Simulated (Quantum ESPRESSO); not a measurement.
# NiS: which magnetic order is lowest

Does NiS prefer parallel or opposed moments, or none?

Program: Quantum ESPRESSO 7.5. Level of theory: PBEsol; plane waves with GBRV 1.5 PBEsol potentials, no spin-orbit coupling. Results are calculated unless marked as measured.

The database entry behind the starting cell differs from later determinations by our own check (about 0.4 % short), so it need not match the best structure at ambient conditions.

### 1. Set-up

It takes space group P6_3/mmc (No. 194, hexagonal). The conventional cell has a = 3.425 Å, b = 3.425 Å, c = 5.340 Å, α = 90.00°, β = 90.00°, γ = 120.00°. Ni has 6 S at 2.39 Å and 2 Ni at 2.67 Å nearest. Nearest to S lie 6 Ni at 2.39 Å. Farther neighbours and most contacts between anions are not listed.

Structure file:

```cif
data_structure
_symmetry_space_group_name_H-M 'P 1'
_symmetry_Int_Tables_number 1
_cell_length_a 3.4250
_cell_length_b 3.4250
_cell_length_c 5.3400
_cell_angle_alpha 90.000
_cell_angle_beta 90.000
_cell_angle_gamma 120.000
_cell_volume 54.25
loop_
_atom_site_label
_atom_site_type_symbol
_atom_site_fract_x
_atom_site_fract_y
_atom_site_fract_z
_atom_site_occupancy
Ni1 Ni 0.00000 0.00000 0.00000 1
Ni2 Ni 0.00000 0.00000 0.50000 1
S3 S 0.33333 0.66667 0.25000 1
S4 S 0.66667 0.33333 0.75000 1
```

The cell comes from the Crystallography Open Database.

### 2. Run 1 (ferro ++)

The signs are those of the starting moments on the seeded atoms, the atoms that are given a moment.

File pw.in:

```
&CONTROL
  calculation = 'scf'
  prefix = 'pwscf'
  outdir = './tmp'
  pseudo_dir = './pseudo'
  disk_io = 'nowf'
/
&SYSTEM
  ibrav = 0
  nat = 4
  ntyp = 2
  ecutwfc = 40
  ecutrho = 280
  nbnd = 35
  occupations = 'smearing'
  smearing = 'fd'
  degauss = 0.00367493
  nspin = 2
  starting_magnetization(1) = 0.1111
  starting_magnetization(2) = 0
/
&ELECTRONS
  conv_thr = 8d-09
  electron_maxstep = 150
  mixing_beta = 0.3
/
ATOMIC_SPECIES
Ni     58.6934 ni_pbesol_v1.4.uspp.F.UPF
S      32.0600 s_pbesol_v1.4.uspp.F.UPF
CELL_PARAMETERS angstrom
   3.4250000000    0.0000000000    0.0000000000
  -1.7125000000    2.9661370080    0.0000000000
   0.0000000000    0.0000000000    5.3400000000
ATOMIC_POSITIONS crystal
Ni      0.0000000000    0.0000000000    0.0000000000
Ni      0.0000000000    0.0000000000    0.5000000000
S       0.3333333333    0.6666666667    0.2500000000
S       0.6666666667    0.3333333333    0.7500000000
K_POINTS automatic
6 6 6 0 0 0
```

The run is started by

```bash
$ OMP_NUM_THREADS=1 mpirun -n 4 pw.x -nk 4 -in pw.in > pw.out
```

What it wrote:

```text
Program PWSCF v.7.5 starts

     Message from routine setup:
     using ibrav=0 with symmetry is DISCOURAGED, use correct ibrav instead

     K-points division:     npool     =       4
     Subspace diagonalization in iterative solution of the eigenvalue problem:

     G-vector sticks info
     --------------------
     sticks:   dense  smooth     PW     G-vecs:    dense   smooth      PW
     Sum         805     463    151                28913    12431    2189

     Using Slab Decomposition

     bravais-lattice index     =            0
     lattice parameter (alat)  =       6.4723  a.u.
     unit-cell volume          =     366.0915 (a.u.)^3
     number of atoms/cell      =            4
     number of atomic types    =            2
     number of electrons       =        48.00
     number of Kohn-Sham states=           35
     kinetic-energy cutoff     =      40.0000  Ry
     charge density cutoff     =     280.0000  Ry
     scf convergence threshold =      8.0E-09
     mixing beta               =       0.3000
     number of iterations used =            8  plain     mixing
     Exchange-correlation= SLA  PW   PSX  PSC
                           (   1   4  10   8   0   0   0)

     celldm(1)=   6.472312  celldm(2)=   0.000000  celldm(3)=   0.000000
     celldm(4)=   0.000000  celldm(5)=   0.000000  celldm(6)=   0.000000

     crystal axes: (cart. coord. in units of alat)
               a(1) = (   1.000000   0.000000   0.000000 )
               a(2) = (  -0.500000   0.866025   0.000000 )
               a(3) = (   0.000000   0.000000   1.559124 )

     reciprocal axes: (cart. coord. in units 2 pi/alat)
               b(1) = (  1.000000  0.577350 -0.000000 )
               b(2) = (  0.000000  1.154701  0.000000 )
               b(3) = (  0.000000 -0.000000  0.641386 )

     PseudoPot. # 1 for Ni read from file:
     ni_pbesol_v1.4.uspp.F.UPF
     Pseudo is Ultrasoft + core correction, Zval = 18.0
     Generated by new atomic code, or converted to UPF format
     Using radial grid of  865 points,  6 beta functions with:
                l(1) =   0
                l(2) =   0
                l(3) =   1
                l(4) =   1
                l(5) =   2
                l(6) =   2
     Q(r) pseudized with 10 coefficients,  rinner =    0.980   0.980   0.980
                                                       0.980   0.980

     PseudoPot. # 2 for S  read from file:
     s_pbesol_v1.4.uspp.F.UPF
     Pseudo is Ultrasoft + core correction, Zval =  6.0
     Generated by new atomic code, or converted to UPF format
     Using radial grid of  907 points,  6 beta functions with:
                l(1) =   0
                l(2) =   0
                l(3) =   1
                l(4) =   1
                l(5) =   2
                l(6) =   2
     Q(r) pseudized with  8 coefficients,  rinner =    1.300   1.300   1.300
                                                       1.300   1.300

     atomic species   valence    mass     pseudopotential
     Ni               18.00    58.69340     Ni( 1.00)
     S                 6.00    32.06000     S ( 1.00)

     Starting magnetic structure
     atomic species   magnetization
     Ni              0.111
     S               0.000

     24 Sym. Ops., with inversion, found (12 have fractional translation)

   Cartesian axes

     site n.     atom                  positions (alat units)
         1        Ni     tau(   1) = (   0.0000000   0.0000000   0.0000000  )
         2        Ni     tau(   2) = (   0.0000000   0.0000000   0.7795620  )
         3        S      tau(   3) = (  -0.0000000   0.5773503   0.3897810  )
         4        S      tau(   4) = (   0.5000000   0.2886751   1.1693431  )

     number of k points=    28  Fermi-Dirac smearing, width (Ry)=  0.0037
                       cart. coord. in units 2pi/alat
        k(    1) = (   0.0000000   0.0000000   0.0000000), wk =   0.0046296
        k(    2) = (   0.0000000   0.0000000   0.1068976), wk =   0.0092593
        k(    3) = (   0.0000000   0.0000000   0.2137953), wk =   0.0092593
        k(    4) = (   0.0000000   0.0000000  -0.3206929), wk =   0.0046296
        k(    5) = (   0.0000000   0.1924501   0.0000000), wk =   0.0277778
        [... 23 further k-points ...]

     Dense  grid:    28913 G-vectors     FFT dimensions: (  36,  36,  54)

     Smooth grid:    12431 G-vectors     FFT dimensions: (  27,  27,  48)

     Check: negative core charge=   -0.000010
     Generating pointlists ...
     new r_m :   0.2874 (alat units)  1.8598 (a.u.) for type    1
     new r_m :   0.2874 (alat units)  1.8598 (a.u.) for type    2

     Initial potential from superposition of free atoms

     starting charge      43.9999, renormalised to      48.0000
     Starting wfcs are   34 randomized atomic wfcs +    1 random wfcs

     Self-consistent Calculation

     iteration #  1     ecut=    40.00 Ry     beta= 0.30
     Davidson diagonalization with overlap
     ethr =  1.00E-02,  avg # of iterations =  6.0

     total energy              =    -701.75601016 Ry
     estimated scf accuracy    <     100.30818600 Ry

     total magnetization       =     0.30 Bohr mag/cell
     absolute magnetization    =     0.43 Bohr mag/cell

     iteration #  2     ecut=    40.00 Ry     beta= 0.30
     Davidson diagonalization with overlap
     ethr =  1.00E-02,  avg # of iterations =  3.0

     total energy              =    -733.87141405 Ry
     estimated scf accuracy    <      34.04109881 Ry

     total magnetization       =     0.16 Bohr mag/cell
     absolute magnetization    =     0.19 Bohr mag/cell

     iteration #  3     ecut=    40.00 Ry     beta= 0.30
     Davidson diagonalization with overlap
     ethr =  1.00E-02,  avg # of iterations =  2.0

     total energy              =    -733.38742354 Ry
     estimated scf accuracy    <       7.66503463 Ry

     total magnetization       =     0.35 Bohr mag/cell
     absolute magnetization    =     0.39 Bohr mag/cell

     [... further iterations left out ...]

     iteration # 15     ecut=    40.00 Ry     beta= 0.30
     Davidson diagonalization with overlap
     ethr =  6.37E-09,  avg # of iterations =  1.7

     total energy              =    -734.29285759 Ry
     estimated scf accuracy    <       0.00000006 Ry

     total magnetization       =    -0.00 Bohr mag/cell
     absolute magnetization    =     0.00 Bohr mag/cell

     iteration # 16     ecut=    40.00 Ry     beta= 0.30
     Davidson diagonalization with overlap
     ethr =  1.26E-10,  avg # of iterations =  4.5

     total energy              =    -734.29285774 Ry
     estimated scf accuracy    <       0.00000007 Ry

     total magnetization       =     0.00 Bohr mag/cell
     absolute magnetization    =     0.00 Bohr mag/cell

     iteration # 17     ecut=    40.00 Ry     beta= 0.30
     Davidson diagonalization with overlap
     ethr =  1.26E-10,  avg # of iterations =  1.7

     total energy              =    -734.29285780 Ry
     estimated scf accuracy    <       0.00000001 Ry

     total magnetization       =     0.00 Bohr mag/cell
     absolute magnetization    =     0.00 Bohr mag/cell

     iteration # 18     ecut=    40.00 Ry     beta= 0.30
     Davidson diagonalization with overlap
     ethr =  2.23E-11,  avg # of iterations =  1.6

     Magnetic moment per site  (integrated on atomic sphere of radius R)
     atom   1 (R=0.287)  charge= 16.4398  magn= -0.0000
     atom   2 (R=0.287)  charge= 16.4398  magn= -0.0000
     atom   3 (R=0.287)  charge=  4.0170  magn=  0.0000
     atom   4 (R=0.287)  charge=  4.0170  magn=  0.0000

     End of self-consistent calculation

     [... lines left out ...]
     the Fermi energy is    12.7480 ev

!    total energy              =    -734.29285785 Ry
     estimated scf accuracy    <          2.1E-09 Ry
     smearing contrib. (-TS)   =      -0.00167930 Ry
     internal energy E=F+TS    =    -734.29117855 Ry

     The total energy is F=E-TS. E is the sum of the following terms:
     one-electron contribution =    -518.67325330 Ry
     hartree contribution      =     284.00359458 Ry
     xc contribution           =     -87.21864004 Ry
     ewald contribution        =    -412.40287979 Ry

     total magnetization       =     0.00 Bohr mag/cell
     absolute magnetization    =     0.00 Bohr mag/cell

     convergence has been achieved in  18 iterations

=------------------------------------------------------------------------------=
   JOB DONE.
=------------------------------------------------------------------------------=
```

Wall time 24 s (4 MPI ranks of Intel Xeon Platinum 8488C (Sapphire Rapids), shared host); peak memory 0.42 GiB; 95 s of CPU time.

The spin moment in the atom's sphere vanishes on all atoms.

This step gave:

```yaml
smearing_term_ts: 0.02285 eV
magnetization: 0 μB
absolute_magnetization: 0 μB
final_state: non-magnetic
```

Valence density in the ac plane at fractional y = 0.000, with atoms of Ni within 0.2 Å of it. It is the smooth field of the valence electrons, not physical close to the nuclei.

Ten steps, logarithmic in the rise over the least value, from '_' (0 e/Å³) to '@' (38 e/Å³), each cell a mean:
```
@@%%**::____________..--**@@
##**--..______________::==**
----....______________..::--
....________......________..
__________........__________
____________......__________
....__________..__________..
==--::..______________..::==
%%##==::____________..::++##
@@@@**::____________..--##@@
@@@@**--____________..--##@@
%%##++::____________..::++%%
++==::..______________..--==
::....__________________....
____________......__________
__________........__________
____________......__________
::::..__________________..::
**++--..______________..--++
@@%%++::____________..--**%%
@@@@**--____________..==##@@
```
Columns run along a (3.4 Å), rows up along c (5.3 Å). Atoms in or near the plane, at fractional coordinates: Ni at (0.00, 0.00), Ni at (0.00, 0.50).

(Part 1 of 2 ends here.)

[Logs and program files are shortened in this print: banners, set-up blocks, solver, clock and traceback lines can be left out without a mark of their own.]

[Logs are printed without paths, hosts, clocks, repeated set-up lines and the standing remarks that a program may print on its own settings, such as how far it seeks lower states.]

[Hosts, paths, dates, database ids (printed as entryN), source tags and the programs' standing remarks are cut or masked in the printed files.]

[Where a cell is said to come from a database of computed structures, the database is the Materials Project.]
